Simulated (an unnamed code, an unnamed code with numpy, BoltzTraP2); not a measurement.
# RbAgBr2 (invented, started as CuAu-ordered zincblende): deformation potentials from strained cells

Wanted: volume and shear deformation potentials of RbAgBr2 (invented, started as CuAu-ordered zincblende), with elastic constants from the same runs. The cell was relaxed beforehand at this level; its volume lies 16.0 % under that of the starting entry.

Program: the unnamed code. Level of theory: DFT PBE, scalar-relativistic, plane waves, PAW. Results are calculated unless marked as measured.

Report form: the programs' logs are mostly left out.

### Step 1. The structure

It takes space group P4/mmm (No. 123, tetragonal). The conventional cell has a = 5.565 Å, b = 5.565 Å, c = 4.577 Å, α = 90.00°, β = 90.00°, γ = 90.00°. Rb has 8 Br at 3.60 Å nearest. Nearest to Ag lie 4 Br at 2.78 Å. Nearest to Br lie 2 Ag at 2.78 Å and 4 Rb at 3.60 Å. Farther neighbours and most contacts between anions are not listed. That group holds within 0.01 Å; judged at 0.001 Å it is P-4m2 (No. 115).

Structure file:

```cif
data_structure
_symmetry_space_group_name_H-M 'P 1'
_symmetry_Int_Tables_number 1
_cell_length_a 5.5650
_cell_length_b 5.5650
_cell_length_c 4.5766
_cell_angle_alpha 90.000
_cell_angle_beta 90.000
_cell_angle_gamma 90.000
_cell_volume 141.74
loop_
_atom_site_label
_atom_site_type_symbol
_atom_site_fract_x
_atom_site_fract_y
_atom_site_fract_z
_atom_site_occupancy
Rb1 Rb 0.00000 0.00000 0.00000 1
Ag2 Ag 0.50000 0.50000 0.50000 1
Br3 Br 0.00000 0.50000 0.50045 1
Br4 Br 0.50000 0.00000 0.49955 1
```

### Step 2. Tight relaxation

The runs that follow take small differences, which need a base closer to rest than an ordinary relaxation gives.

Contents of input.yaml:

```yaml
crystal:
  lattice:
    - [5.5650222216, 0.0, 0.0]
    - [0.0, 5.5650222216, 0.0]
    - [0.0, 0.0, 4.5766209777]
  atoms:
    - { symbol: Rb, position: [0.0, 0.0, 0.0] }
    - { symbol: Ag, position: [0.5, 0.5, 0.5] }
    - { symbol: Br, position: [0.0, 0.5, 0.5004490056] }
    - { symbol: Br, position: [0.5, 0.0, 0.4995509944] }
kpoints:
  mp_grid: { grid: [6, 6, 8] }
hamiltonian:
  xc: pbe
scf:
  occupations: { method: gaussian, width: 0.01 }
output:
  forces: true
  stress: true
  eigenvalues: true
  write_density: true
  write_potential: true
  elf: true
  volumetric_format: npy
relax:
  adjacent_minimum: "off"
  f_tol: 0.001
  max_steps: 60
  cell: { stress_tol: 0.01 }
```

Started as:

```console
dft run input.yaml --threads 2 --pin off --max-ram 5120MiB --backend cpu --events-out ev --progress --plain --runs-dir out
```

Run time: 8.5 s. Hardware: 2 threads of AMD EPYC 9R45, shared host; peak memory 0.55 GiB; 17 s of CPU time.

Little changed from the start: no atom moved by 0.005 Å and no cell edge by 0.1 %.

This step gave:

- free energy: -16428.3486 eV
- pressure: 0.006931 GPa
- energy per atom: -4107.0871 eV
- volume per atom: 35.45 Å³
- VBM k: -0.5, -0.5, -0.5
- CBM k: 0, 0, 0
- gap on the ground-state mesh: 0.1909 eV
- direct gap on the ground-state mesh: 2.115 eV

### Step 3. Effective masses

Central differences along 13 directions give the curvature at each extremum. Two step lengths are used, which the caption names.

Contents of input.yaml:

```yaml
crystal:
  lattice:
    - [5.5657747582, 0.0, 0.0]
    - [0.0, 5.5657747582, 0.0]
    - [0.0, 0.0, 4.5772895974]
  atoms:
    - { symbol: Rb, position: [0.0, 0.0, 0.0] }
    - { symbol: Ag, position: [0.5, 0.5, 0.5] }
    - { symbol: Br, position: [0.0, 0.5, 0.5004329487] }
    - { symbol: Br, position: [0.5, 0.0, 0.4995670513] }
kpoints:
  mp_grid: { grid: [6, 6, 8] }
hamiltonian:
  xc: pbe
scf:
  occupations: { method: gaussian, width: 0.01 }
  n_extra_bands: 10
output:
  eigenvalues: true
  eigenstates:
    kpoints:
      - [0.0, 0.0, 0.0]
      - [0.007086565, 0.0, 0.0]
      - [0.0, 0.007086565, 0.0]
      - [0.0, 0.0, 0.005827986]
      - [0.005010958, 0.005010958, 0.0]
      - [0.005010958, -0.005010958, 0.0]
      - [0.005010958, 0.0, 0.004121009]
      - [0.005010958, 0.0, -0.004121009]
      [... 98 more points cut here ...]
checkpoint:
  read: start.run
  write: ck
  compress: false
  write_wavefunctions: false
  write_every: 100000
```

Run time: 7.3 s. Hardware: 2 threads; peak memory 0.56 GiB; 14 s of CPU time.

Numbers from this step:

| Item | Value |
| --- | --- |
| free energy | -16428.3487 eV |
| energy per atom | -4107.0872 eV |
| gap | 0.1909 eV |
| least direct gap at the extrema | 2.115 eV |

Principal masses from central differences at 0.008 and 0.03 1/Å; none where several bands meet, where no mass tensor could be fitted or where the gap at the point is too small for a parabola. Band extrema:

```
      band  point    k1    k2    k3  valleys in the zone  degeneracy  E - E_VBM (eV)  direct gap there (eV)  m1 (m_e)  m2 (m_e)  m3 (m_e)  DOS mass of one valley (m_e)  conductivity mass (m_e)  non-parabolicity (1/eV)
conduction      Γ     0     0     0                    1           1          0.1909                   2.25     0.227     0.227     0.755                         0.338                    0.296                        -
   valence      A  -0.5  -0.5  -0.5                    1           1               0                  2.115     0.323     0.323      25.4                          1.38                    0.482                        -
```

The refined gap is 0.191 eV, within a few meV of the value on the ground-state mesh.

### Step 4. Strained cell: uniform, +0.5 %

Uniform scaling of the cell gives the volume potentials and the stiffness against it.

The cell differs from the one that the last finished run ended in (a 5.566 → 5.594 Å, b 5.566 → 5.594 Å, c 4.577 → 4.600 Å).

Contents of input.yaml:

```yaml
crystal:
  lattice:
    - [5.593603632, 0.0, 0.0]
    - [0.0, 5.593603632, 0.0]
    - [0.0, 0.0, 4.6001760454]
  atoms:
    - { symbol: Rb, position: [0.0, 0.0, 0.0] }
    - { symbol: Ag, position: [0.5, 0.5, 0.5] }
    - { symbol: Br, position: [0.0, 0.5, 0.5004329487] }
    - { symbol: Br, position: [0.5, 0.0, 0.4995670513] }
kpoints:
  mp_grid: { grid: [6, 6, 6] }
hamiltonian:
  xc: pbe
scf:
  occupations: { method: gaussian, width: 0.01 }
  n_extra_bands: 7
output:
  forces: true
  stress: true
  eigenvalues: true
  eigenstates: { kpoints: [[0.0, 0.0, 0.0], [0.5, 0.5, 0.5]] }
  write_potential: true
  volumetric_format: npy
relax:
  adjacent_minimum: "off"
  f_tol: 0.002
  max_steps: 30
```

Elapsed: 4.7 s, on 2 threads; peak memory 0.52 GiB; 9.1 s of CPU time.

Hardly anything moved in the relaxation; the energy changed by under 0.2 meV an atom.

From the run's Fermi level; bands 1 to 21 are filled. Levels at the listed points:

```
 k1   k2   k3  band 19 (eV)  band 20 (eV)  band 21 (eV)  band 22 (eV)  band 23 (eV)  band 24 (eV)
  0    0    0        -2.115        -2.115        -2.111        0.1142         3.475         4.454
0.5  0.5  0.5        -2.238        -1.733       -0.1142         2.083         4.772         4.914
```

The pressure is -0.28 GPa.

### Step 5. Strained cell: uniform, -0.5 %

The opposite sign, so that central differences cancel the even orders.

The cell differs from the one that the last finished run ended in (a 5.594 → 5.538 Å, b 5.594 → 5.538 Å, c 4.600 → 4.554 Å).

Edit input.yaml of step 4 so:

```diff
@@ -2,5 +2,5 @@
   lattice:
-    - [5.593603632, 0.0, 0.0]
-    - [0.0, 5.593603632, 0.0]
-    - [0.0, 0.0, 4.6001760454]
+    - [5.5379458845, 0.0, 0.0]
+    - [0.0, 5.5379458845, 0.0]
+    - [0.0, 0.0, 4.5544031494]
   atoms:
```

Elapsed: 4.6 s, on 2 threads; peak memory 0.52 GiB; 8.9 s of CPU time.

Hardly anything moved in the relaxation; the energy changed by under 0.2 meV an atom.

From the run's Fermi level; bands 1 to 21 are filled. Levels at the listed points:

```
 k1   k2   k3  band 19 (eV)  band 20 (eV)  band 21 (eV)  band 22 (eV)  band 23 (eV)  band 24 (eV)
  0    0    0          -2.2        -2.199        -2.199        0.0762         3.446          4.38
0.5  0.5  0.5        -2.307        -1.802       -0.0762         1.954         4.753         4.895
```

The pressure is 0.32 GPa.

### Step 6. Strained cell: along x, +0.5 %

A stretch along x gives the potentials and stresses for that axis.

The cell differs from the one that the last finished run ended in (a 5.538 → 5.594 Å, b 5.538 → 5.566 Å, c 4.554 → 4.577 Å).

Edit input.yaml of step 5 so:

```diff
@@ -2,5 +2,5 @@
   lattice:
-    - [5.5379458845, 0.0, 0.0]
-    - [0.0, 5.5379458845, 0.0]
-    - [0.0, 0.0, 4.5544031494]
+    - [5.593603632, 0.0, 0.0]
+    - [0.0, 5.5657747582, 0.0]
+    - [0.0, 0.0, 4.5772895974]
   atoms:
```

Wall time 6.7 s (2 threads); peak memory 0.58 GiB; 13 s of CPU time.

Hardly anything moved in the relaxation; the energy changed by under 0.2 meV an atom.

From the run's Fermi level; bands 1 to 21 are filled. Levels at the listed points:

```
 k1   k2   k3  band 19 (eV)  band 20 (eV)  band 21 (eV)  band 22 (eV)  band 23 (eV)  band 24 (eV)
  0    0    0        -2.137        -2.134        -2.127        0.1038         3.473         4.445
0.5  0.5  0.5        -2.252         -1.75       -0.1038          2.05         4.776         4.911
```

### Step 7. Strained cell: along x, -0.5 %

The same strain reversed: the difference of the two runs gives the linear term.

The cell differs from the one that the last finished run ended in (a 5.594 → 5.538 Å).

Edit input.yaml of step 6 so:

```diff
@@ -2,3 +2,3 @@
   lattice:
-    - [5.593603632, 0.0, 0.0]
+    - [5.5379458845, 0.0, 0.0]
     - [0.0, 5.5657747582, 0.0]
```

Elapsed: 6.9 s, on 2 threads; peak memory 0.58 GiB.

No atom moved by 0.005 Å in the relaxation.

From the run's Fermi level; bands 1 to 21 are filled. Levels at the listed points:

```
 k1   k2   k3  band 19 (eV)  band 20 (eV)  band 21 (eV)  band 22 (eV)  band 23 (eV)  band 24 (eV)
  0    0    0        -2.183        -2.179        -2.176        0.0872         3.449         4.389
0.5  0.5  0.5        -2.286        -1.784       -0.0872         1.989         4.751         4.895
```

### Step 8. Strained cell: along z, +0.5 %

A stretch along z gives the potentials and stresses for that axis.

The cell differs from the one that the last finished run ended in (a 5.538 → 5.566 Å, c 4.577 → 4.600 Å).

Edit input.yaml of step 7 so:

```diff
@@ -2,5 +2,5 @@
   lattice:
-    - [5.5379458845, 0.0, 0.0]
+    - [5.5657747582, 0.0, 0.0]
     - [0.0, 5.5657747582, 0.0]
-    - [0.0, 0.0, 4.5772895974]
+    - [0.0, 0.0, 4.6001760454]
   atoms:
```

Elapsed: 4 s, on 2 threads; peak memory 0.51 GiB; 7.9 s of CPU time.

From the run's Fermi level; bands 1 to 21 are filled. Levels at the listed points:

```
 k1   k2   k3  band 19 (eV)  band 20 (eV)  band 21 (eV)  band 22 (eV)  band 23 (eV)  band 24 (eV)
  0    0    0        -2.167        -2.157        -2.157        0.0978         3.451         4.399
0.5  0.5  0.5        -2.272        -1.766       -0.0978         2.023         4.748         4.899
```

### Step 9. Strained cell: along z, -0.5 %

The cell differs from the one that the last finished run ended in (c 4.600 → 4.554 Å).

Edit input.yaml of step 8 so:

```diff
@@ -4,3 +4,3 @@
     - [0.0, 5.5657747582, 0.0]
-    - [0.0, 0.0, 4.6001760454]
+    - [0.0, 0.0, 4.5544031494]
   atoms:
```

Wall time 4 s (2 threads); peak memory 0.51 GiB.

From the run's Fermi level; bands 1 to 21 are filled. Levels at the listed points:

```
 k1   k2   k3  band 19 (eV)  band 20 (eV)  band 21 (eV)  band 22 (eV)  band 23 (eV)  band 24 (eV)
  0    0    0        -2.156        -2.156        -2.142        0.0929         3.471         4.436
0.5  0.5  0.5        -2.273        -1.768       -0.0929         2.016         4.778         4.911
```

### Step 10. Deformation potentials

Levels of different cells share no zero. Differences between bands need none; single edges are taken against the potential at the nuclei and a deep semicore band.

This step: DFT PBE, scalar-relativistic, plane waves, PAW (unnamed code with numpy post-processing).

Numbers from this step:

- modulus for uniform scaling (Voigt): 19.8 GPa
- conduction volume potential: -1.505 eV, from the deepest semicore band
- valence volume potential: -4.033 eV, from the deepest semicore band
- longitudinal constants: 42.4, 42.4, 15.9 GPa, along x, y and z of the run's Cartesian frame, ions relaxed
- effective acoustic potentials: 2.03, 4.26 eV, electrons and holes, as the scattering model takes them: the volume part, with a shear part where a uniaxial potential or b and d were obtained; below cubic symmetry the r.m.s. over the strain directions that were run, each counted once
- bulk modulus: 13 GPa
- volume deformation potential of the gap: 2.529 eV, dE_gap/dlnV
- pressure coefficient of the gap: -121.9 meV/GPa

Central differences at +-0.005; hydro per unit volume strain; mean over a degenerate set; potential at the nuclei: smooth potential under a Gaussian of 0.2 Å, mean over atoms; neither reference gives absolute potentials. Deformation, by row:

```
strain        band  point  kx (Å⁻¹)  ky (Å⁻¹)  kz (Å⁻¹)  dE/d(strain), from the electrostatic potential at the nuclei (eV)  the same from the deepest semicore band (eV)  lowest branch less the mean (eV)  highest branch less the mean (eV)
 hydro  conduction      Γ         0         0         0                                                             -1.288                                        -1.505                                 -                                  -
 hydro     valence      A    -0.564    -0.564    -0.686                                                             -3.816                                        -4.033                                 -                                  -
    xx  conduction      Γ         0         0         0                                                             -2.873                                        -2.719                                 -                                  -
    xx     valence      A    -0.564    -0.564    -0.686                                                             -6.179                                        -6.025                                 -                                  -
    zz  conduction      Γ         0         0         0                                                              1.884                                         0.936                                 -                                  -
    zz     valence      A    -0.564    -0.564    -0.686                                                              0.913                                        -0.036                                 -                                  -
```

One per cent more volume, by uniform scaling, moves the gap of 0.19 eV by +25 meV.

### Step 11. Summary of results

```
modulus for uniform scaling (Voigt)     : 19.8 GPa
conduction volume potential             : -1.505 eV, from the deepest semicore band
valence volume potential                : -4.033 eV, from the deepest semicore band
longitudinal constants                  : 42.4, 42.4, 15.9 GPa, along x, y and z of the run's Cartesian frame, ions relaxed
effective acoustic potentials           : 2.03, 4.26 eV, electrons and holes, as the scattering model takes them: the volume part, with a shear part where a uniaxial potential or b and d were obtained; below cubic symmetry the r.m.s. over the strain directions that were run, each counted once
bulk modulus                            : 13 GPa
volume deformation potential of the gap : 2.529 eV, dE_gap/dlnV
pressure coefficient of the gap         : -121.9 meV/GPa
```

**Reading.** The gap changes by 2.53 eV per unit of uniform volume strain, and by -122 meV per GPa of hydrostatic pressure. Uniform shrinking of the cell narrows the gap. Pressure strains the axes unevenly, the soft one most, so the pressure coefficient follows from the strain along each axis and is not the volume potential over the bulk modulus. Differences between bands need no reference. Shifts of a single edge depend on the reference, and neither one used here is absolute. Spin–orbit coupling is left out, which can shift and split bands of the heavier elements. The structure was built on a prototype and is not known to exist; its stability against other structures was not tested. Below cubic symmetry pressure strains the axes unequally, so the pressure coefficient is built from the potentials along the axes and differs from −a/B. The relaxation ended in space group P4/mmm.

[Launcher and loader lines and one remark on files are left out of these logs.]

[Logs are printed without paths, hosts, clocks, repeated set-up lines and the standing remarks that a program may print on its own settings, such as how far it seeks lower states.]

[Hosts, paths, dates, database ids (printed as entryN), source tags and the programs' standing remarks are cut or masked in the printed files.]
